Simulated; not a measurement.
# Simulated STM of Co(0001)-(2x1)-Sn surface alloy

What would an STM show on Co(0001)-(2x1)-Sn surface alloy at several biases?

Main program and level: unnamed code; plane-wave DFT, PBE, built-in PAW, in the first sound run; inputs show where later runs differ.

### 1. Starting point

The cell holds 8 atoms: 7 Co and 1 Sn. Its edges and angles: a = 5.020 Å, b = 2.510 Å, c = 23.615 Å, α = 90.0°, β = 90.0°, γ = 60.0°. Vacuum lies along c.

### 2. Relaxing the slab

The structure is relaxed first, because levels and dipoles at a surface follow the positions of the outer atoms.

The input, input.yaml:

```yaml
crystal:
  lattice:
    - [5.02, 0.0, 0.0]
    - [1.255, 2.1737237635, 0.0]
    - [0.0, 0.0, 23.61483]
  atoms:
    - { symbol: Co, position: [0.33333333, 0.66666667, 0.3599433068], spin: 1.7 }
    - { symbol: Co, position: [0.83333333, 0.66666667, 0.3599433068], spin: 1.7 }
    - { symbol: Co, position: [0.0, 0.0, 0.4461438003], spin: 1.7 }
    - { symbol: Co, position: [0.5, 0.0, 0.4461438003], spin: 1.7 }
    - { symbol: Co, position: [0.33333333, 0.66666667, 0.5323442938], spin: 1.7 }
    - { symbol: Co, position: [0.83333333, 0.66666667, 0.5323442938], spin: 1.7 }
    - { symbol: Co, position: [0.0, 0.0, 0.6185447873], spin: 1.7 }
    - { symbol: Sn, position: [0.5, 0.0, 0.6400566932] }
magnetization:
  spin_polarized: true
kpoints:
  mp_grid: { grid: [7, 13, 1] }
hamiltonian:
  xc: pbe
scf:
  occupations: { method: fermi_dirac, width: 0.1 }
  convergence: { dr2_threshold: 1.0e-08 }
efield:
  axis: 3
  dipole_correction: true
  ramp_position: 0.97
  ramp_width: 0.06
relax:
  f_tol: 0.015
  max_steps: 90
  constraints: [{ sites: [0, 1, 2, 3] }]
output:
  write_potential: true
  write_density: true
  volumetric_format: npy
```

Launch:

```
$ dft run input.yaml --threads 4 --pin off --max-ram 12288MiB --backend cpu --events-out ev --progress --plain --runs-dir out
```

Numbers of over 12 decimals in the logs are rounded to 6 here.

Log:

```text
Warning: crystal.symmetry: narrowed to the stabiliser of the k-point mesh — unitary ops 2 → 1; excluded 1 operation that carries a point of the 7×13×1 mesh (shift [0, 0, 0]) off the mesh (the run samples exactly the mesh kpoints.mp_grid names, as under crystal.symmetry.detect: false, and its converged state has the mesh's symmetry, not the crystal's; ε∞, the Born charges and the force constants of a linear response (`dielectric:` by the response, `phonons.method: dfpt`) are averaged over those of the crystal's operations that the state keeps within a tolerance, where `mesh_tensors`, `unaveraged_element` or `gamma_mean_max_change_ev_ang2` stands beside them; [rest of the remark cut]
Engine: dft, aarch64-unknown-linux-gnu
Pseudopotentials: kind: paw
Pseudopotential: Co, paw, valence charge 17, recommended cutoff 420 eV (normal), Co.paw
Pseudopotential: Sn, paw, valence charge 14, recommended cutoff 420 eV (normal), Sn.paw
Functional definition: PBE
  parameter kappa = 0.804
  parameter beta = 0.066725
  exchange = pbe_x(kappa = kappa, mu = beta*pi^2/3)
  correlation = pbe_c(beta = beta)
Crystal: 8 atoms, lattice volume = 257.687 Å³
Basis set: ecut = 420 eV, 5049 PW (Γ), exchange–correlation on 72×36×320 points (8 copies of the dense FFT grid, shifted against one another)
Bands: 87, of which v1, the nominal top of the filled ones, is band 67 counted from 1 (66 counted from 0)
Symmetry: 1 space group operations
k-points: 46 of 91 (time reversal used)
Non-local potential: Co, projectors of the file, l = 0: 3, l = 1: 2, l = 2: 3, l = 3: 1
Non-local potential: Sn, projectors of the file, l = 0: 2, l = 1: 2, l = 2: 2, l = 3: 2
PAW form: soft (Blöchl's): semilocal exchange-correlation on the pseudo side does not see the compensation charge
PAW one-centre angular grid: Co, 590 points (default); XC on 64 Gauss nodes
PAW one-centre angular grid: Sn, 590 points (default); XC on 64 Gauss nodes
Initial density: superposition of atomic densities (neutral atoms: chi_scale 0, normalization atom)
Starting moments: Σ|m| = 11.9 μB on 7 of 8 sites
Initial wavefunctions: pseudopotential atomic-orbital guess
Functional: x = pbe(κ = 0.804, μ = 0.219515), c = pbe(β = 0.066725)
SCF iter   1: F=—  HF=-41900.446615 eV  |F-HF|=—  |Δ(HF+E_count)|=         —  Δρ=4.04e-2 (↑1.18e-2 ↓4.04e-2)  dr2=1.52e1  dr2_m=9.07e-1  M=11.591 μB ∫|m|=12.081 μB  β_m=1.00  ethr=3.10e-3  p=-0.000 e·Å  D=-2.60e-6 V/Å  ΔV_dip=0.00 eV  dr2_dipole=1.58e0  V_vac-E_F(+/−)=7.25/7.25 eV  ⟨swp⟩=10.3  Hψ=43538  notcnv=0  defer=194
Mixer restart at iter 1: flushing history
efield: sawtooth ramp at fractional position 0.9700 (set: `efield.ramp_position`, or a place that a band, a saddle search or an elastic batch's reference lends), width 0.0600; the density the first Hamiltonian is built on has a dipole p = -0.000 e·Å; the dipole correction subtracts the counter field D = -2.60e-6 V/Å, which shifts the + side's vacuum level by +0.00 eV against the − side's; the planar-averaged density in the ramp window peaks in size at 7.0e-6 e/Å³
preconditioner: auto → LDOS  [metal: Δε(μ)=0.002 eV  Ē_g=9.316 eV  σ=0.100 eV  W_gap=0.01  n_scr=48 (ndim 8)  ℏωp=20.3 eV  f_vac=0.570  D(μ)=10.19/eV (n_scr^D=68)]
spin=Collinear: LDOS preconditioning applied to the charge; magnetization (m = ρ↑ − ρ↓) channel mixes plain (no charge-response kernel on spin).
SCF iter   2: F=—  HF=-41899.563044 eV  |F-HF|=—  |Δ(HF+E_count)|=   8.84e-1  Δρ=1.25e-2 (↑1.25e-2 ↓7.12e-3)  dr2=2.41e0  dr2_m=1.05e-1  M=11.555 μB ∫|m|=12.482 μB  β_m=0.35  ethr=3.10e-3  p=0.040 e·Å  D=2.83e-2 V/Å  ΔV_dip=-0.67 eV  dr2_dipole=3.30e-1  V_vac-E_F(+/−)=5.80/6.47 eV  ⟨swp⟩=2.6  Hψ=13526  notcnv=0  defer=500
density mixer auto → msr1: a metal under ldos (density of states about μ 2.73 of a free-electron gas's, 48 screened modes)
SCF iter   3: F=—  HF=-41902.290668 eV  |F-HF|=—  |Δ(HF+E_count)|=    2.73e0  Δρ=5.41e-3 (↑5.41e-3 ↓4.56e-3)  dr2=2.13e-1  dr2_m=3.30e-2  M=11.523 μB ∫|m|=12.594 μB  β_m=0.44  ethr=1.81e-3  p=0.067 e·Å  D=4.70e-2 V/Å  ΔV_dip=-1.11 eV  dr2_dipole=8.76e-3  V_vac-E_F(+/−)=4.75/5.86 eV  ⟨swp⟩=3.2  Hψ=12700  notcnv=0  defer=503
SCF iter   4: F=—  HF=-41903.860881 eV  |F-HF|=—  |Δ(HF+E_count)|=         —  Δρ=1.14e-2 (↑9.76e-3 ↓1.14e-2)  dr2=2.91e-1  dr2_m=2.51e-1  M=11.459 μB ∫|m|=12.611 μB  β_m=0.44  ethr=1.60e-4  p=0.078 e·Å  D=5.51e-2 V/Å  ΔV_dip=-1.30 eV  dr2_dipole=1.07e-1  V_vac-E_F(+/−)=4.11/5.41 eV  ⟨swp⟩=2.6  Hψ=14461  notcnv=0  defer=548
SCF iter   5: F=—  HF=-41904.152841 eV  |F-HF|=—  |Δ(HF+E_count)|=   2.92e-1  Δρ=7.35e-3 (↑6.12e-3 ↓7.35e-3)  dr2=8.32e-2  dr2_m=1.01e-1  M=11.354 μB ∫|m|=12.491 μB  β_m=0.72  ethr=1.60e-4  p=0.073 e·Å  D=5.14e-2 V/Å  ΔV_dip=-1.21 eV  dr2_dipole=2.92e-2  V_vac-E_F(+/−)=4.06/5.28 eV  ⟨swp⟩=2.2  Hψ=9718  notcnv=0  defer=540
SCF iter   6: F=—  HF=-41904.349707 eV  |F-HF|=—  |Δ(HF+E_count)|=   1.97e-1  Δρ=2.95e-3 (↑2.95e-3 ↓1.70e-3)  dr2=1.03e-2  dr2_m=1.16e-2  M=11.150 μB ∫|m|=12.280 μB  β_m=0.86  ethr=6.25e-5  p=0.065 e·Å  D=4.55e-2 V/Å  ΔV_dip=-1.07 eV  dr2_dipole=1.47e-3  V_vac-E_F(+/−)=3.97/5.05 eV  ⟨swp⟩=2.3  Hψ=14948  notcnv=0  defer=525
SCF iter   7: F=—  HF=-41904.359182 eV  |F-HF|=—  |Δ(HF+E_count)|=   9.47e-3  Δρ=2.52e-3 (↑2.52e-3 ↓1.90e-3)  dr2=4.28e-2  dr2_m=6.05e-4  M=11.101 μB ∫|m|=12.236 μB  β_m=0.66  ethr=7.75e-6  p=0.063 e·Å  D=4.41e-2 V/Å  ΔV_dip=-1.04 eV  dr2_dipole=3.30e-3  V_vac-E_F(+/−)=3.94/4.98 eV  ⟨swp⟩=3.0  Hψ=18583  notcnv=0  defer=533
SCF iter   8: F=—  HF=-41904.347766 eV  |F-HF|=—  |Δ(HF+E_count)|=   1.14e-2  Δρ=3.54e-4 (↑3.54e-4 ↓2.54e-4)  dr2=3.74e-4  dr2_m=6.58e-5  M=11.082 μB ∫|m|=12.221 μB  β_m=0.66  ethr=7.75e-6  p=0.062 e·Å  D=4.38e-2 V/Å  ΔV_dip=-1.03 eV  dr2_dipole=4.79e-5  V_vac-E_F(+/−)=3.94/4.97 eV  ⟨swp⟩=2.2  Hψ=15789  notcnv=0  defer=525
SCF iter   9: F=—  HF=-41904.348082 eV  |F-HF|=—  |Δ(HF+E_count)|=   3.16e-4  Δρ=2.57e-4 (↑1.94e-4 ↓2.57e-4)  dr2=3.29e-4  dr2_m=1.52e-5  M=11.091 μB ∫|m|=12.231 μB  β_m=0.60  ethr=2.81e-7  p=0.063 e·Å  D=4.40e-2 V/Å  ΔV_dip=-1.04 eV  dr2_dipole=2.74e-5  V_vac-E_F(+/−)=3.94/4.97 eV  ⟨swp⟩=2.8  Hψ=15888  notcnv=0  defer=520
SCF iter  10: F=—  HF=-41904.348234 eV  |F-HF|=—  |Δ(HF+E_count)|=   1.52e-4  Δρ=1.19e-4 (↑6.69e-5 ↓1.19e-4)  dr2=4.67e-5  dr2_m=4.59e-6  M=11.094 μB ∫|m|=12.235 μB  β_m=0.75  ethr=2.48e-7  p=0.063 e·Å  D=4.42e-2 V/Å  ΔV_dip=-1.04 eV  dr2_dipole=7.11e-8  V_vac-E_F(+/−)=3.94/4.98 eV  ⟨swp⟩=2.0  Hψ=10786  notcnv=0  defer=519
[...]
preconditioner: auto → LDOS  [metal: Δε(μ)=0.003 eV  Ē_g=9.137 eV  σ=0.100 eV  W_gap=0.01  n_scr=30 (ndim 8)  ℏωp=20.3 eV  f_vac=0.581  D(μ)=9.62/eV (n_scr^D=62)]
spin=Collinear: LDOS preconditioning applied to the charge; magnetization (m = ρ↑ − ρ↓) channel mixes plain (no charge-response kernel on spin).
SCF iter   2: F=—  HF=-41904.374499 eV  |F-HF|=—  |Δ(HF+E_count)|=   4.72e-5  Δρ=9.34e-5 (↑9.34e-5 ↓8.55e-5)  dr2=4.78e-5  dr2_m=3.62e-6  M=11.263 μB ∫|m|=12.378 μB  β_m=0.37  ethr=1.32e-7  p=0.069 e·Å  D=4.86e-2 V/Å  ΔV_dip=-1.15 eV  dr2_dipole=9.10e-6  V_vac-E_F(+/−)=3.84/4.99 eV  ⟨swp⟩=2.0  Hψ=10224  notcnv=0  defer=528
density mixer auto → msr1: a metal under ldos (density of states about μ 2.58 of a free-electron gas's, 48 screened modes)
SCF iter   3: F=—  HF=-41904.374503 eV  |F-HF|=—  |Δ(HF+E_count)|=   3.29e-6  Δρ=5.96e-5 (↑5.96e-5 ↓4.75e-5)  dr2=1.55e-5  dr2_m=2.86e-6  M=11.262 μB ∫|m|=12.376 μB  β_m=0.68  ethr=3.60e-8  p=0.069 e·Å  D=4.85e-2 V/Å  ΔV_dip=-1.15 eV  dr2_dipole=2.93e-6  V_vac-E_F(+/−)=3.84/4.99 eV  ⟨swp⟩=2.0  Hψ=10670  notcnv=0  defer=528
SCF iter   4: F=—  HF=-41904.374516 eV  |F-HF|=—  |Δ(HF+E_count)|=   1.28e-5  Δρ=3.55e-5 (↑3.20e-5 ↓3.55e-5)  dr2=5.04e-6  dr2_m=2.22e-6  M=11.260 μB ∫|m|=12.374 μB  β_m=0.74  ethr=1.17e-8  p=0.069 e·Å  D=4.84e-2 V/Å  ΔV_dip=-1.14 eV  dr2_dipole=8.78e-8  V_vac-E_F(+/−)=3.84/4.99 eV  ⟨swp⟩=2.0  Hψ=13705  notcnv=0  defer=528
SCF iter   5: F=—  HF=-41904.374518 eV  |F-HF|=—  |Δ(HF+E_count)|=   2.09e-6  Δρ=1.37e-5 (↑1.03e-5 ↓1.37e-5)  dr2=1.30e-6  dr2_m=1.61e-7  M=11.259 μB ∫|m|=12.373 μB  β_m=0.77  ethr=3.79e-9  p=0.069 e·Å  D=4.84e-2 V/Å  ΔV_dip=-1.14 eV  dr2_dipole=2.62e-7  V_vac-E_F(+/−)=3.84/4.99 eV  ⟨swp⟩=2.1  Hψ=11711  notcnv=0  defer=528
SCF iter   6: F=—  HF=-41904.374518 eV  |F-HF|=—  |Δ(HF+E_count)|=   2.14e-7  Δρ=1.49e-5 (↑1.49e-5 ↓6.31e-6)  dr2=1.08e-6  dr2_m=9.59e-8  M=11.259 μB ∫|m|=12.373 μB  β_m=0.62  ethr=9.76e-10  p=0.069 e·Å  D=4.84e-2 V/Å  ΔV_dip=-1.14 eV  dr2_dipole=2.12e-8  V_vac-E_F(+/−)=3.84/4.99 eV  ⟨swp⟩=3.8  Hψ=18730  notcnv=0  defer=528
SCF iter   7: F=—  HF=-41904.374518 eV  |F-HF|=—  |Δ(HF+E_count)|=   1.97e-7  Δρ=4.57e-6 (↑4.57e-6 ↓2.17e-6)  dr2=5.42e-8  dr2_m=1.61e-8  M=11.259 μB ∫|m|=12.373 μB  β_m=0.66  ethr=8.09e-10  p=0.069 e·Å  D=4.84e-2 V/Å  ΔV_dip=-1.14 eV  dr2_dipole=1.74e-9  V_vac-E_F(+/−)=3.84/4.99 eV  ⟨swp⟩=2.0  Hψ=10697  notcnv=0  defer=528
SCF iter   8: F=—  HF=-41904.374518 eV  |F-HF|=—  |Δ(HF+E_count)|=   4.24e-8  Δρ=1.60e-6 (↑1.60e-6 ↓1.59e-6)  dr2=7.25e-9  dr2_m=3.40e-9  M=11.259 μB ∫|m|=12.373 μB  β_m=0.67  ethr=4.07e-11  p=0.069 e·Å  D=4.84e-2 V/Å  ΔV_dip=-1.14 eV  dr2_dipole=3.38e-14  V_vac-E_F(+/−)=3.84/4.99 eV  ⟨swp⟩=2.5  Hψ=15617  notcnv=0  defer=528
SCF iter   9: F=—  HF=-41904.374518 eV  |F-HF|=—  |Δ(HF+E_count)|=   1.76e-8  Δρ=5.61e-7 (↑5.61e-7 ↓3.07e-7)  dr2=8.93e-10  dr2_m=2.35e-10  M=11.259 μB ∫|m|=12.373 μB  β_m=0.68  ethr=5.45e-12  p=0.069 e·Å  D=4.84e-2 V/Å  ΔV_dip=-1.14 eV  dr2_dipole=3.12e-12  V_vac-E_F(+/−)=3.84/4.99 eV  ⟨swp⟩=2.6  Hψ=15565  notcnv=0  defer=528
SCF iter  10: F=-41904.374518 eV  HF=-41904.374518 eV  |F-HF|=3.94e-9  |Δ(HF+E_count)|=   1.13e-9  Δρ=1.13e-6 (↑2.85e-7 ↓1.13e-6)  dr2=5.41e-9  dr2_m=6.30e-10  M=11.259 μB ∫|m|=12.373 μB  ethr=1.00e-12  p=0.069 e·Å  D=4.84e-2 V/Å  ΔV_dip=-1.14 eV  dr2_dipole=5.61e-10  V_vac-E_F(+/−)=3.84/4.99 eV  ⟨swp⟩=5.7  Hψ=47632  notcnv=0
SCF 5 converged in 10 iterations: F = -41904.374518 eV  dr2 = 5.41e-9
relax step   5: F+E_penalty+E_count = -41904.37451772 eV  Δ(F+E_penalty+E_count) = -9.275e-5 eV  max|allowed force component| = 2.152e-3 eV/Å  Δτ_max = 0.0106 Å  (10 SCF iters, accepted)
NSCF: frozen V_eff on 46 k-points
the band table was solved once a step of the walk had ended and its energy, with any forces and stress, was formed, with the checks that follow a solve (42962 applications of the Hamiltonian). They found nothing against the state; the energy, forces and stress were not computed again (output.eigenvalues in the input reference)
WARN: The output density's exchange-correlation potential varies sharply where the density is thin. Do not read a vacuum level from v_tot or v_xc, or from such a field of the output density. On a cell that repeats whose density bears no net charge and no dipole along the vacuum's axis use v_es (v_loc + v_h of the components); under efield.dipole_correction with no amplitude use v_es + v_field, which holds any externa [...]
SCF converged after 10 iterations
Magnetization: 11.2592 μB (72.1296 up, 60.8704 down)
Absolute magnetization: 12.3780 μB (∫|ρ↑−ρ↓|, with the PAW one-centre terms)
Spin contamination: 0.2431 ħ² per cell (⟨S²⟩ above its minimum at these occupations)
Per-site moments (μB) at R_I (Å): [(1.815567, 1.030734), (1.819577, 1.030734), (1.741697, 1.021144), (1.711665, 1.016317), (1.685293, 1.006888), (1.722786, 1.004712), (1.202612, 1.004712), (-0.00946873, 1.035375)]
Free energy (F): -41904.374518 eV
Harris-Foulkes:  -41904.374518 eV  (|F-HF|=3.94e-9)
Internal energy: -41904.059984 eV  (E = F + TS)
E sigma→0 (E₀):  -41904.217251 eV
Entropy (-TS):   -0.314534 eV (-39.317 meV/atom)
Fermi energy:    4.035883 eV
Dipole field:    D = 0.048442 V/Å  (p = 0.068984 e·Å, saw-weighted, corrected)
Work function:   Φ+ = 3.8430 eV   Φ− = 4.9870 eV
Levels:          The Fermi level and band energies are counted from a zero that moves with the ramp; work functions are not
--- Per-component energies (eV) ---
  E_band       = -3627.489761
  E_kinetic    = 3360.339694
  E_local      = -270273.211043  (includes V_loc(G=0)·N_el)
  E_nonlocal   = 3159.471601
  E_hartree    = 132721.718605
  E_xc         = -1491.282840
  E_vxc        = -1526.684610  (∫ρ·V_xc dr)
  E_paw        = -14752.775179  (= ΣΔE_a)
  E_vpaw       = -3792.685555  (= ΣTr[D̂ρ^β])
  E_aug_tail   = 0.000527  (compensation charges beyond the density's cutoff)
  E_efield     = 0.001671  (sawtooth field / dipole correction)
  E_vefield    = 1.849496  (∫n·V_field dr)
  E_ewald      = 105371.676979
  E_smearing   = -0.314534  (= −TS)
  E_closure    = 0.000000  (closes the sum)
  Σ components = -41904.374518   (vs F -41904.374518, Δ=0.00e0)
--- Forces (eV/Å), atoms counted from 1 ---
  atom   1  Co     0.00857293    -0.00598888     0.42634695
  atom   2  Co    -0.00785253     0.00375856     0.35799441
  atom   3  Co     0.06105163    -0.03437390    -0.30194846
  atom   4  Co    -0.06109106     0.03617119    -0.48101988
  atom   5  Co    -0.00083519     0.00054833     0.00057670
  atom   6  Co     0.00035576    -0.00026547    -0.00215171
  atom   7  Co    -0.00143272     0.00084369    -0.00006937
  atom   8  Sn     0.00123051    -0.00069312     0.00025150
  max |Σ_I F_I| component: 1.99e-5 eV/Å
--- Band table (eV; the first three rows and the last of 92) ---
  k-point 0 ↑: bands = [... 63 lower, 2.7947, 2.8346, 2.9069, 3.0260, 3.0910, 3.2613, 3.3307, 3.3813, ... 16 higher]
  k-point 1 ↑: bands = [... 63 lower, 2.7156, 2.7512, 2.8392, 2.9657, 3.0370, 3.0815, 3.1231, 3.2983, ... 16 higher]
  k-point 2 ↑: bands = [... 63 lower, 2.5981, 2.6839, 2.7204, 2.8022, 2.8541, 3.0512, 3.1250, 3.2900, ... 16 higher]
  k-point 45 ↓: bands = [... 63 lower, 4.1322, 4.1966, 4.2932, 4.3986, 4.4575, 4.6121, 4.6408, 4.7285, ... 16 higher]
--- Relaxed structure (5 steps of the walk, 5 accepted, 0 SCFs on fresh bases) ---
  F+E_penalty+E_count = -41904.37451772 eV   max|allowed force component| = 2.152e-3 eV/Å
  atoms:
    - { symbol: Co, position: [0.333333, 0.66666667, 0.359943] }
    - { symbol: Co, position: [0.833333, 0.666667, 0.359943] }
    - { symbol: Co, position: [0.0, 0.0, 0.446144] }
    - { symbol: Co, position: [0.500000, 0, 0.446144] }
    - { symbol: Co, position: [0.339684, 0.660143, 0.530949] }
    - { symbol: Co, position: [0.830685, 0.669158, 0.530966] }
    - { symbol: Co, position: [0.00208397, -0.00219738, 0.613541] }
    - { symbol: Sn, position: [0.500622, -0.000790391, 0.642604] }
```

Wall time 7.2 min (4 threads of Arm Neoverse V1, shared host); peak memory 1.8 GiB; 28 min of CPU time.

Relaxation path:

| step | energy less that of the first step (eV) | largest force component (eV/Å) |
| --- | --- | --- |
| 1 | 0.0000 | 0.3055 |
| 2 | -0.0122 | 0.2312 |
| 3 | -0.0251 | 0.0488 |
| 4 | -0.0261 | 0.0158 |
| 5 | -0.0262 | 0.0022 |

The atoms that moved most (Å):

| atom | dx | dy | dz | length |
| --- | --- | --- | --- | --- |
| Co7 | 0.008 | -0.005 | -0.118 | 0.119 |
| Sn8 | 0.002 | -0.002 | 0.060 | 0.060 |
| Co5 | 0.024 | -0.014 | -0.033 | 0.043 |
| Co6 | -0.010 | 0.005 | -0.033 | 0.035 |

Numbers from this step:

| Item | Value |
| --- | --- |
| energy at zero smearing | -41904.2173 eV |
| total moment | 11.26 μB |
| site moments | 1.816, 1.820, 1.742, 1.712, 1.685, 1.723, 1.203, -0.009469 μB |
| work function, upper face | 3.843 eV |
| work function, lower face | 4.987 eV |
| dipole along the normal | 0.06898 e·Å |
| step between the vacuum levels | -1.144 eV |

Site moment by atom:

| atom | site moment (μB) |
| --- | --- |
| Co1 | 1.82 |
| Co2 | 1.82 |
| Co3 | 1.74 |
| Co4 | 1.71 |
| Co5 | 1.69 |
| Co6 | 1.72 |
| Co7 | 1.20 |
| Sn8 | -0.01 |

The relaxation took 5 steps and lowered the energy by 0.026 eV; the largest force on the free atoms ends at 0.0022 eV/Å.

The work function of the upper face is 3.84 eV.

[end of part 1 of 4]

[Logs are printed without paths, hosts, clocks, repeated set-up lines and the standing remarks that a program may print on its own settings, such as how far it seeks lower states.]

[Hosts, paths, dates, database ids (printed as entryN), source tags and the programs' standing remarks are cut or masked in the printed files.]
